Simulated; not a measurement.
# Zr2COF MXene bilayer, AB: dipole of the cell against applied field, fitted and tested on a withheld row

System: Zr2COF MXene bilayer, AB, 2 F, 4 Zr, 2 C and 2 O in the cell. Cell as run: a = 3.271, b = 3.271, c = 30.763 Å, angles 90.0, 90.0, 120.0°, 10 atoms. From the study “Zr2COF MXene bilayer (AB) in a perpendicular field”.

Method: plane-wave DFT, PBE-D3(BJ), built-in PAW; response to a field along the normal, atoms held. The program's warnings: vacuum below Fermi and xc potential rough in thin density. There is no gap over 0.03 eV, with or without the field. The first relaxation ran with spin and lost its moment, and the later runs have none; other magnetic states were not tried. Spin-orbit coupling is left out.

The table, with one value held back:

```csv
applied field (V/Å),dipole of the cell (e·Å)
-0.2,-0.2148
-0.1,-0.1461
0,-0.0774
0.1,-0.0087
0.2,?
0.35,0.1630
```

Q: What dipole of the cell should the row at applied field = 0.2 V/Å hold? Fit a suitable law to the other rows.

**Law.** In a weak field the induced dipole is proportional to the field, so the points should lie on a straight line whose intercept is the permanent dipole. In symbols, p = c0 + c1 F, with dipole of the cell in e·Å.

**Fit.** Least squares on 5 rows: the means are 0.03 for F and -0.0568 for the value; the sums about the means are Sxx = 0.178 and Sxy = 0.12227. So c1 = Sxy/Sxx = 0.68691 and c0 = -0.0568 − c1 × 0.03 = -0.077407.

```csv
applied field (V/Å),computed,fit,computed − fit
-0.2,-0.2148,-0.21479,-0.00001
-0.1,-0.1461,-0.14610,0.00000
0,-0.0774,-0.07741,0.00001
0.1,-0.0087,-0.00872,0.00002
0.35,0.1630,0.16301,-0.00001
```

The slope, 0.687 e Å²/V, is the response of the cell; times 14.40 eV Å it is a polarisability volume α of 9.89 Å³. Over the cell's area of 9.268 Å², 4πα/A = 13.4 Å, which in a slab model is d (1 − 1/ε).

**Prediction.** At applied field = 0.2 V/Å the law predicts 0.05998 e·Å. The computed value is 0.0600 e·Å, within one unit of its last digit of the prediction. The row lies between fitted rows, so this is an interpolation. The miss is of the size of the rounding of the printed values.

Wall times in the study that this comes from, which may hold more runs than are used here (PBE-D3(BJ), Zr2COF, 10 atoms, k-mesh 18×18×1, cutoff 420 eV), all on 4 threads of Arm Neoverse V1, shared host:

| run | runs | wall time |
| --- | --- | --- |
| SCF, bands and DOS | 2 | 54 to 62 s each |
| SCF and bands | 4 | 39 to 42 s each |

[Logs are printed without paths, hosts, clocks, repeated set-up lines and the standing remarks that a program may print on its own settings, such as how far it seeks lower states.]

[Hosts, paths, dates, database ids (printed as entryN), source tags and the programs' standing remarks are cut or masked in the printed files.]

[Maps of the electrostatic potential energy from the program leave out the sawtooth potential of an applied field or a dipole correction, so their vacuum need not be flat; planar profiles and work functions include it.]
